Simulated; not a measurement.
# Ge wire along [111], 24 atoms a period, H-terminated: bands under strain, part 2 of 3

What gap, if any, does the Ge wire along [111], 24 atoms a period, H-terminated have, and how does it change under strain?

DFT PBE, plane waves, PAW; relaxation of a wire's period (the session's first sound run).

So far. Step 2 (Relaxing the period): The cell's length comes to 9.955 Å with spin left out.

**3. Bands of the perfect wire**

This step: DFT PBE, plane waves, PAW; bands of a perfect wire.

At the relaxed period the bands are computed along the axis; those that cross an energy going forward count the channels that a perfect wire would open there.

input.yaml reads:

```yaml
crystal:
  lattice:
    - [15.457, 0.0, 0.0]
    - [0.0, 16.796, 0.0]
    - [0.0, 0.0, 9.9553468187]
  atoms:
    - { symbol: Ge, position: [0.305801996, 0.498843416, 0.001355414] }
    - { symbol: Ge, position: [0.43402585, 0.706739592, 0.00280413] }
    - { symbol: Ge, position: [0.305801996, 0.501156584, 0.248644586] }
    - { symbol: Ge, position: [0.43402585, 0.293260408, 0.24719587] }
    - { symbol: Ge, position: [0.434201924, 0.706865285, 0.249157158] }
    - { symbol: Ge, position: [0.565135343, 0.499894217, 0.24977842] }
    - { symbol: H, position: [0.223037829, 0.681745365, 0.281690081] }
    - { symbol: H, position: [0.645518023, 0.681380447, 0.283109018] }
    - { symbol: H, position: [0.696622314, 0.344933899, 0.283546872] }
    - { symbol: H, position: [0.776989128, 0.473716983, 0.282935955] }
    - { symbol: H, position: [0.223607064, 0.457207913, 0.300231695] }
    - { symbol: H, position: [0.353301655, 0.248600763, 0.300392746] }
    - { symbol: H, position: [0.434514729, 0.794099937, 0.301636679] }
    - { symbol: H, position: [0.514673783, 0.248264234, 0.299784126] }
    - { symbol: Ge, position: [0.30527956, 0.638370546, 0.334176188] }
    - { symbol: Ge, position: [0.434587846, 0.43053382, 0.333554095] }
    - { symbol: Ge, position: [0.563065593, 0.637842589, 0.334687921] }
    - { symbol: Ge, position: [0.694601721, 0.431706957, 0.33613589] }
    - { symbol: Ge, position: [0.305485864, 0.638450061, 0.580530739] }
    - { symbol: Ge, position: [0.434387518, 0.430638639, 0.583111079] }
    - { symbol: Ge, position: [0.565240401, 0.636686224, 0.581975306] }
    - { symbol: Ge, position: [0.694630157, 0.431501347, 0.582491094] }
    - { symbol: H, position: [0.222817722, 0.403328897, 0.616877681] }
    - { symbol: H, position: [0.30382055, 0.274884565, 0.616270321] }
    - { symbol: H, position: [0.564988003, 0.275831423, 0.616445475] }
    - { symbol: H, position: [0.776563981, 0.612367557, 0.615020664] }
    - { symbol: H, position: [0.222817722, 0.596671103, 0.633122319] }
    - { symbol: H, position: [0.30382055, 0.725115435, 0.633729679] }
    - { symbol: H, position: [0.564988003, 0.724168577, 0.633554525] }
    - { symbol: H, position: [0.776563981, 0.387632443, 0.634979336] }
    - { symbol: Ge, position: [0.305485864, 0.361549939, 0.669469261] }
    - { symbol: Ge, position: [0.434387518, 0.569361361, 0.666888921] }
    - { symbol: Ge, position: [0.565240401, 0.363313776, 0.668024694] }
    - { symbol: Ge, position: [0.694630157, 0.568498653, 0.667508906] }
    - { symbol: Ge, position: [0.30527956, 0.361629454, 0.915823812] }
    - { symbol: Ge, position: [0.434587846, 0.56946618, 0.916445905] }
    - { symbol: Ge, position: [0.563065593, 0.362157411, 0.915312079] }
    - { symbol: Ge, position: [0.694601721, 0.568293043, 0.91386411] }
    - { symbol: H, position: [0.223607064, 0.542792087, 0.949768305] }
    - { symbol: H, position: [0.353301655, 0.751399237, 0.949607254] }
    - { symbol: H, position: [0.434514729, 0.205900063, 0.948363321] }
    - { symbol: H, position: [0.514673783, 0.751735766, 0.950215874] }
    - { symbol: H, position: [0.223037829, 0.318254635, 0.968309919] }
    - { symbol: H, position: [0.645518023, 0.318619553, 0.966890982] }
    - { symbol: H, position: [0.696622314, 0.655066101, 0.966453128] }
    - { symbol: H, position: [0.776989128, 0.526283017, 0.967064045] }
    - { symbol: Ge, position: [0.434201924, 0.293134715, 0.000842842] }
    - { symbol: Ge, position: [0.565135343, 0.500105783, 0.00022158] }
kpoints:
  mp_grid: { grid: [1, 1, 9] }
  band_path: { path: ["Γ", Z], npoints: 90 }
scf:
  occupations: { method: fermi_dirac, width: 0.05 }
hamiltonian:
  xc: pbe
output:
  dos: { e_range: [-5, 4] }
  write_potential: true
  write_density: true
  volumetric_format: npy
```

The run is started by

```sh
dft run input.yaml --threads 4 --pin off --max-ram 16384MiB --backend cpu --events-out ev --progress --plain --runs-dir out
```

Numbers of over 12 decimals in the logs are rounded to 6 here.

The program printed:

```text
[...]
Crystal: 48 atoms, lattice volume = 2584.565 Å³
Basis set: ecut = 420 eV, 50571 PW (Γ)
Bands: 228, of which v1, the nominal top of the filled ones, is band 180 counted from 1 (179 counted from 0)
Symmetry: 2 space group operations
[...]
k-points: 5 of 9
[...]
SCF iter   1: F=—  HF=-103455.239194 eV  |F-HF|=—  |Δ(HF+E_count)|=         —  Δρ=1.16e-3  dr2=4.80e-2  ethr=1.77e-3  ⟨swp⟩=6.6  Hψ=4651  notcnv=0  defer=46
[...]
SCF iter   8: F=-103455.249287 eV  HF=-103455.249287 eV  |F-HF|=8.47e-8  |Δ(HF+E_count)|=   8.35e-7  Δρ=1.41e-6  dr2=6.04e-8  ethr=2.78e-11  ⟨swp⟩=11.2  Hψ=5032  notcnv=0
SCF 1 converged in 8 iterations: F = -103455.249287 eV  dr2 = 6.04e-8
[...]
NSCF: frozen V_eff on 91 k-points
WARN: pass on a band path, mesh or list of k-points: the 91 k-points are solved 12 at a time at the most, because the 14.40 GiB of host memory that the pass is priced against does not hold them all with the solver's workspace as planned. The pass can take longer, above all where fewer k-points are solved at a time than the run has threads. As a rule a larger memory budget leaves room for more at once. The budget is what a run with no `--max-ram-frac` typed is planned for, 0.8 of the host's memory or its container's limit. More memory there lifts it, and so does a share over 0.88 that is typed (of such a share the budget is ten elevenths): [rest of the remark cut]
WARN: The output density's exchange-correlation potential varies sharply where the density is thin. Do not read a vacuum level from v_tot or v_xc, or from such a field of the output density. On a cell that repeats whose density bears no net charge and no dipole along the vacuum's axis use v_es (v_loc + v_h of the components); under efield.dipole_correction with no amplitude use v_es + v_field, which holds any externa [...]
SCF converged after 8 iterations
Free energy (F): -103455.249287 eV
[...]
Internal energy: -103455.249287 eV  (E = F + TS)
E sigma→0 (E₀):  -103455.249287 eV
Fermi energy:    -1.114293 eV
[...]
--- Band table (eV; the first three rows and the last of 5) ---
  k-point 0: bands = [... 176 lower, -3.2153, -3.0439, -3.0437, -2.3387, 0.2377, 0.4612, 0.4896, 0.4902, ... 44 higher]
  k-point 1: bands = [... 176 lower, -3.2125, -3.0820, -2.9760, -2.4141, 0.2392, 0.4307, 0.4401, 0.5015, ... 44 higher]
  k-point 2: bands = [... 176 lower, -3.2453, -3.0725, -2.9301, -2.6272, 0.2493, 0.3074, 0.4382, 0.5243, ... 44 higher]
  k-point 4: bands = [... 176 lower, -3.1791, -3.1129, -3.0588, -3.0012, 0.1865, 0.2169, 0.3310, 0.5165, ... 44 higher]
```

Elapsed: 45 min, on 4 threads of Arm Neoverse V1, shared host; peak memory 12 GiB; 3 h of CPU time.

This step gave:

- band gap: 2.525 eV

Electronic bands along the path, in eV, zero at the Fermi level; v1 is the highest filled band, c1 the lowest empty one:

| point | v4 | v3 | v2 | v1 | c1 | c2 | c3 | c4 |
| --- | --- | --- | --- | --- | --- | --- | --- | --- |
| Γ | -2.10 | -1.93 | -1.93 | -1.22 | 1.35 | 1.58 | 1.60 | 1.60 |
| halfway | -2.14 | -1.95 | -1.81 | -1.58 | 1.37 | 1.39 | 1.56 | 1.61 |
| Z | -2.06 | -1.95 | -1.94 | -1.94 | 1.31 | 1.31 | 1.44 | 1.68 |

The gap is 2.53 eV, with spin left out.

On this path the gap is indirect, 2.53 eV, with the valence top at Γ and the conduction bottom between Γ and Z. The least direct gap is 2.58 eV.

**4. At a strained period, period over the relaxed period 0.96, k-mesh 1×1×7**

This step: DFT PBE, plane waves, PAW; relaxation at a fixed period.

The period is set to 0.96 times the relaxed one and the atoms relax within it: strain changes bond lengths and angles, which shifts the bands against each other. Against the first PBE run of this kind, the mesh along the wire has 7 points against 9.

The cell differs from the one that the last finished run ended in (c 9.955 → 9.557 Å).

Edit input.yaml of step 3 so:

```diff
@@ -4,3 +4,3 @@
     - [0.0, 16.796, 0.0]
-    - [0.0, 0.0, 9.9553468187]
+    - [0.0, 0.0, 9.5571329459]
   atoms:
@@ -55,3 +55,3 @@
 kpoints:
-  mp_grid: { grid: [1, 1, 9] }
+  mp_grid: { grid: [1, 1, 7] }
   band_path: { path: ["Γ", Z], npoints: 90 }
@@ -61,6 +61,6 @@
   xc: pbe
+relax:
+  max_steps: 40
+  f_tol: 0.02
 output:
-  dos: { e_range: [-5, 4] }
-  write_potential: true
-  write_density: true
-  volumetric_format: npy
+  stress: true
```

The program printed:

```text
Warning: output.stress: scf.convergence.dr2_threshold = 1e-7 eV (the SCF's general default) is looser than the 4.8e-9 eV advised for a printed stress (1e-10 eV for each atom of the cell: 48). What an SCF threshold leaves in a stress goes as its square root, and in the free energy as the threshold itself, and one threshold admits the most on a small cell: [figures from the program's tests cut] Every solve of this run  [...]
[...]
Crystal: 48 atoms, lattice volume = 2481.182 Å³
Basis set: ecut = 420 eV, 48449 PW (Γ), exchange–correlation on 216×240×128 points (8 copies of the dense FFT grid, shifted against one another)
Bands: 228, of which v1, the nominal top of the filled ones, is band 180 counted from 1 (179 counted from 0)
Symmetry: 2 space group operations
[...]
k-points: 4 of 7
[...]
SCF iter   1: F=—  HF=-103454.656030 eV  |F-HF|=—  |Δ(HF+E_count)|=         —  Δρ=1.15e-3  dr2=4.20e-2  ethr=1.77e-3  ⟨swp⟩=7.0  Hψ=3796  notcnv=0  defer=1
[...]
SCF iter   6: F=-103454.662968 eV  HF=-103454.662966 eV  |F-HF|=1.35e-6  |Δ(HF+E_count)|=   2.44e-5  Δρ=1.10e-5  dr2=4.17e-6  ethr=2.78e-9  ⟨swp⟩=3.0  Hψ=2725  notcnv=0
SCF 1 converged in 6 iterations: F = -103454.662968 eV  dr2 = 4.17e-6
[...]
relax step   1: F+E_penalty+E_count = -103454.66296779 eV  Δ(F+E_penalty+E_count) = +0.000e0 eV  max|allowed force component| = 6.446e-1 eV/Å  Δτ_max = 0.0000 Å  (6 SCF iters, dr2 threshold 1.00e-5 eV, accepted)
[...]
SCF iter   7: F=-103455.014607 eV  HF=-103455.014607 eV  |F-HF|=3.45e-7  |Δ(HF+E_count)|=   2.55e-7  Δρ=8.12e-6  dr2=1.68e-6  ethr=7.21e-9  ⟨swp⟩=4.0  Hψ=2377  notcnv=0
SCF 2 converged in 7 iterations: F = -103455.014607 eV  dr2 = 1.68e-6
[...]
relax step   2: F+E_penalty+E_count = -103455.01460734 eV  Δ(F+E_penalty+E_count) = -3.516e-1 eV  max|allowed force component| = 1.400e-1 eV/Å  Δτ_max = 0.1331 Å  (7 SCF iters, dr2 threshold 2.60e-5 eV, accepted)
SCF iter   1: F=—  HF=-103455.044446 eV  |F-HF|=—  |Δ(HF+E_count)|=         —  Δρ=2.19e-3  dr2=6.43e-2  ethr=2.20e-4  ⟨swp⟩=3.0  Hψ=1410  notcnv=0  defer=149
[...]
SCF iter   7: F=-103455.033901 eV  HF=-103455.033901 eV  |F-HF|=2.13e-8  |Δ(HF+E_count)|=   2.17e-7  Δρ=1.75e-6  dr2=6.77e-8  ethr=3.40e-10  ⟨swp⟩=4.0  Hψ=2512  notcnv=0
SCF 3 converged in 7 iterations: F = -103455.033901 eV  dr2 = 6.77e-8
[...]
relax step   3: F+E_penalty+E_count = -103455.03390135 eV  Δ(F+E_penalty+E_count) = -1.929e-2 eV  max|allowed force component| = 4.799e-2 eV/Å  Δτ_max = 0.0573 Å  (7 SCF iters, dr2 threshold 1.22e-6 eV, accepted)
SCF iter   1: F=—  HF=-103455.039799 eV  |F-HF|=—  |Δ(HF+E_count)|=         —  Δρ=6.40e-4  dr2=6.04e-3  ethr=1.67e-5  ⟨swp⟩=2.0  Hψ=1367  notcnv=0  defer=149
[...]
SCF iter   7: F=-103455.039123 eV  HF=-103455.039123 eV  |F-HF|=9.90e-10  |Δ(HF+E_count)|=   9.14e-9  Δρ=7.04e-7  dr2=1.48e-8  ethr=2.78e-11  ⟨swp⟩=4.0  Hψ=2559  notcnv=0
SCF 4 converged in 7 iterations: F = -103455.039123 eV  dr2 = 1.48e-8
relax step   4: F+E_penalty+E_count = -103455.03912288 eV  Δ(F+E_penalty+E_count) = -5.222e-3 eV  max|allowed force component| = 9.990e-3 eV/Å  Δτ_max = 0.0168 Å  (7 SCF iters, accepted)
[...]
the band table was solved once a step of the walk had ended and its energy, with any forces and stress, was formed, with the checks that follow a solve (4248 applications of the Hamiltonian). They found nothing against the state; the energy, forces and stress were not computed again (output.eigenvalues in the input reference)
[...]
SCF converged after 7 iterations
Free energy (F): -103455.039123 eV
[...]
Internal energy: -103455.039123 eV  (E = F + TS)
E sigma→0 (E₀):  -103455.039123 eV
Fermi energy:    -0.802611 eV
[...]
--- Forces (eV/Å), atoms counted from 1 ---
  atom   1  Ge    -0.00341563    -0.00772951     0.00543206
  atom   2  Ge     0.00017918    -0.00120576     0.00442031
  atom   3  Ge    -0.00341563     0.00772951    -0.00543206
  atom   4  Ge     0.00017918     0.00120576    -0.00442031
  atom   5  Ge    -0.00088427     0.00998977     0.00143980
  atom   6  Ge     0.00227112    -0.00052342    -0.00024492
  atom   7  H      0.00408021    -0.00304725     0.00603083
  atom   8  H     -0.00353123    -0.00008633     0.00016060
  atom   9  H      0.00172326     0.00438383    -0.00146046
  atom  10  H     -0.00303417     0.00049349     0.00054948
  atom  11  H      0.00183149     0.00300693    -0.00014668
  atom  12  H      0.00108082     0.00285326    -0.00053757
  atom  13  H      0.00061683    -0.00506069    -0.00603437
  atom  14  H     -0.00464618     0.00068278     0.00146547
  atom  15  Ge    -0.00820458     0.00575407    -0.00144056
  atom  16  Ge    -0.00069805    -0.00220595     0.00023600
  atom  17  Ge    -0.00496779     0.00683027     0.00542205
  atom  18  Ge    -0.00109457     0.00045588     0.00440178
  atom  19  Ge     0.00096584    -0.00072843    -0.00442994
  atom  20  Ge    -0.00156189    -0.00172476    -0.00024877
  atom  21  Ge     0.00838468    -0.00090946    -0.00541869
  atom  22  Ge     0.00909742    -0.00425297     0.00144739
  atom  23  H      0.00290762    -0.00364665    -0.00146183
  atom  24  H      0.00191691     0.00236019     0.00052224
  atom  25  H      0.00170057     0.00310165     0.00015789
  atom  26  H     -0.00470914    -0.00201461     0.00603763
  atom  27  H      0.00290762     0.00364665     0.00146183
  atom  28  H      0.00191691    -0.00236019    -0.00052224
  atom  29  H      0.00170057    -0.00310165    -0.00015789
  atom  30  H     -0.00470914     0.00201461    -0.00603763
  atom  31  Ge     0.00096584     0.00072843     0.00442994
  atom  32  Ge    -0.00156189     0.00172476     0.00024877
  atom  33  Ge     0.00838468     0.00090946     0.00541869
  atom  34  Ge     0.00909742     0.00425297    -0.00144739
  atom  35  Ge    -0.00820458    -0.00575407     0.00144056
  atom  36  Ge    -0.00069805     0.00220595    -0.00023600
  atom  37  Ge    -0.00496779    -0.00683027    -0.00542205
  atom  38  Ge    -0.00109457    -0.00045588    -0.00440178
  atom  39  H      0.00183149    -0.00300693     0.00014668
  atom  40  H      0.00108082    -0.00285326     0.00053757
  atom  41  H      0.00061683     0.00506069     0.00603437
  atom  42  H     -0.00464618    -0.00068278    -0.00146547
  atom  43  H      0.00408021     0.00304725    -0.00603083
  atom  44  H     -0.00353123     0.00008633    -0.00016060
  atom  45  H      0.00172326    -0.00438383     0.00146046
  atom  46  H     -0.00303417    -0.00049349    -0.00054948
  atom  47  Ge    -0.00088427    -0.00998977    -0.00143980
  atom  48  Ge     0.00227112     0.00052342     0.00024492
  max |Σ_I F_I| component: 1.69e-5 eV/Å
--- Stress (GPa, compression-positive) ---
       -0.003455       0.000000       0.000000
        0.000000      -0.001569       0.000029
        0.000000       0.000029       0.669920
  P = ⅓ Tr σ = 0.2216 GPa (2.216 kbar)
--- Band table (eV) ---
  k-point 0: bands = [... 176 lower, -3.0600, -2.8885, -2.8884, -2.0979, 0.7401, 0.7602, 0.7746, 0.7779, ... 44 higher]
  k-point 1: bands = [... 176 lower, -3.0177, -2.9633, -2.7884, -2.1886, 0.6859, 0.7234, 0.7245, 0.7477, ... 44 higher]
  k-point 2: bands = [... 176 lower, -3.0909, -2.9359, -2.7414, -2.4602, 0.6199, 0.6722, 0.6969, 0.7208, ... 44 higher]
  k-point 3: bands = [... 176 lower, -2.9313, -2.9264, -2.8803, -2.7864, 0.5634, 0.5888, 0.6593, 0.6852, ... 44 higher]
--- Relaxed structure (4 steps of the walk, 4 accepted, 0 SCFs on fresh bases) ---
  F+E_penalty+E_count = -103455.03912288 eV   max|allowed force component| = 9.990e-3 eV/Å
  atoms:
    - { symbol: Ge, position: [0.303793, 0.498146, -0.00239064] }
    - { symbol: Ge, position: [0.433042, 0.708941, -0.00409527] }
    - { symbol: Ge, position: [0.303793, 0.501854, 0.252391] }
    - { symbol: Ge, position: [0.433042, 0.291059, 0.254095] }
    - { symbol: Ge, position: [0.433204, 0.709466, 0.250447] }
    - { symbol: Ge, position: [0.565335, 0.500298, 0.252318] }
    - { symbol: H, position: [0.222174, 0.682815, 0.272107] }
    - { symbol: H, position: [0.644680, 0.682320, 0.270878] }
    - { symbol: H, position: [0.697246, 0.345550, 0.270487] }
    - { symbol: H, position: [0.777387, 0.474822, 0.269617] }
    - { symbol: H, position: [0.223144, 0.458345, 0.312465] }
    - { symbol: H, position: [0.352063, 0.248838, 0.313712] }
    - { symbol: H, position: [0.433940, 0.795323, 0.311218] }
    - { symbol: H, position: [0.513782, 0.248081, 0.312843] }
    - { symbol: Ge, position: [0.303330, 0.640468, 0.332886] }
    - { symbol: Ge, position: [0.434109, 0.430579, 0.331014] }
    - { symbol: Ge, position: [0.563415, 0.639791, 0.330944] }
    - { symbol: Ge, position: [0.697168, 0.431387, 0.329235] }
    - { symbol: Ge, position: [0.303903, 0.640333, 0.587430] }
    - { symbol: Ge, position: [0.434667, 0.430279, 0.585649] }
    - { symbol: Ge, position: [0.566901, 0.637938, 0.585724] }
    - { symbol: Ge, position: [0.697580, 0.430996, 0.583780] }
    - { symbol: H, position: [0.223087, 0.402528, 0.603824] }
    - { symbol: H, position: [0.304659, 0.274018, 0.602951] }
    - { symbol: H, position: [0.566288, 0.276030, 0.604210] }
    - { symbol: H, position: [0.778002, 0.612524, 0.605437] }
    - { symbol: H, position: [0.223087, 0.597472, 0.646176] }
    - { symbol: H, position: [0.304659, 0.725982, 0.647049] }
    - { symbol: H, position: [0.566288, 0.723970, 0.645790] }
    - { symbol: H, position: [0.778002, 0.387476, 0.644563] }
    - { symbol: Ge, position: [0.303903, 0.359667, 0.662570] }
    - { symbol: Ge, position: [0.434667, 0.569721, 0.664351] }
    - { symbol: Ge, position: [0.566901, 0.362062, 0.664276] }
    - { symbol: Ge, position: [0.697580, 0.569004, 0.666220] }
    - { symbol: Ge, position: [0.303330, 0.359532, 0.917114] }
    - { symbol: Ge, position: [0.434109, 0.569421, 0.918986] }
    - { symbol: Ge, position: [0.563415, 0.360209, 0.919056] }
    - { symbol: Ge, position: [0.697168, 0.568613, 0.920765] }
    - { symbol: H, position: [0.223144, 0.541655, 0.937535] }
    - { symbol: H, position: [0.352063, 0.751162, 0.936288] }
    - { symbol: H, position: [0.433940, 0.204677, 0.938782] }
    - { symbol: H, position: [0.513782, 0.751919, 0.937157] }
    - { symbol: H, position: [0.222174, 0.317185, 0.977893] }
    - { symbol: H, position: [0.644680, 0.317680, 0.979122] }
    - { symbol: H, position: [0.697246, 0.654450, 0.979513] }
    - { symbol: H, position: [0.777387, 0.525178, 0.980383] }
    - { symbol: Ge, position: [0.433204, 0.290534, -0.000447319] }
    - { symbol: Ge, position: [0.565335, 0.499702, -0.00231763] }
```

Wall time 45 min (4 threads); peak memory 12 GiB.

The steps of the relaxation:

| step | energy less that of the first step (eV) | largest force component (eV/Å) |
| --- | --- | --- |
| 1 | 0.0000 | 0.6446 |
| 2 | -0.3516 | 0.1400 |
| 3 | -0.3709 | 0.0480 |
| 4 | -0.3762 | 0.0100 |

The run keeps the 2 symmetry operations that it works with, so distortions that break them were not tested.

The atoms that moved most (Å):

| atom | dx | dy | dz | length |
| --- | --- | --- | --- | --- |
| H46 | 0.006 | -0.019 | 0.127 | 0.129 |
| H10 | 0.006 | 0.019 | -0.127 | 0.129 |
| H12 | -0.019 | 0.004 | 0.127 | 0.129 |
| H40 | -0.019 | -0.004 | -0.127 | 0.129 |
| H24 | 0.013 | -0.015 | -0.127 | 0.129 |
| H28 | 0.013 | 0.015 | 0.127 | 0.129 |
| H45 | 0.010 | -0.010 | 0.125 | 0.126 |
| H9 | 0.010 | 0.010 | -0.125 | 0.126 |

This step gave:

- band gap: 2.659 eV

The electronic bands at the labelled points (eV, zero at the Fermi level; v1 is the highest filled band, c1 the lowest empty one):

| point | v4 | v3 | v2 | v1 | c1 | c2 | c3 | c4 |
| --- | --- | --- | --- | --- | --- | --- | --- | --- |
| Γ | -2.26 | -2.09 | -2.09 | -1.30 | 1.54 | 1.56 | 1.58 | 1.58 |
| halfway | -2.27 | -2.14 | -1.94 | -1.57 | 1.45 | 1.49 | 1.49 | 1.52 |
| Z | -2.21 | -2.12 | -2.04 | -2.04 | 1.36 | 1.37 | 1.45 | 1.49 |

The gap is 2.66 eV, against 2.53 eV under PBE at the relaxed period.

(Continued in part 3 of 3.)

[Logs are printed without paths, hosts, clocks, repeated set-up lines and the standing remarks that a program may print on its own settings, such as how far it seeks lower states.]

[Hosts, paths, dates, database ids (printed as entryN), source tags and the programs' standing remarks are cut or masked in the printed files.]
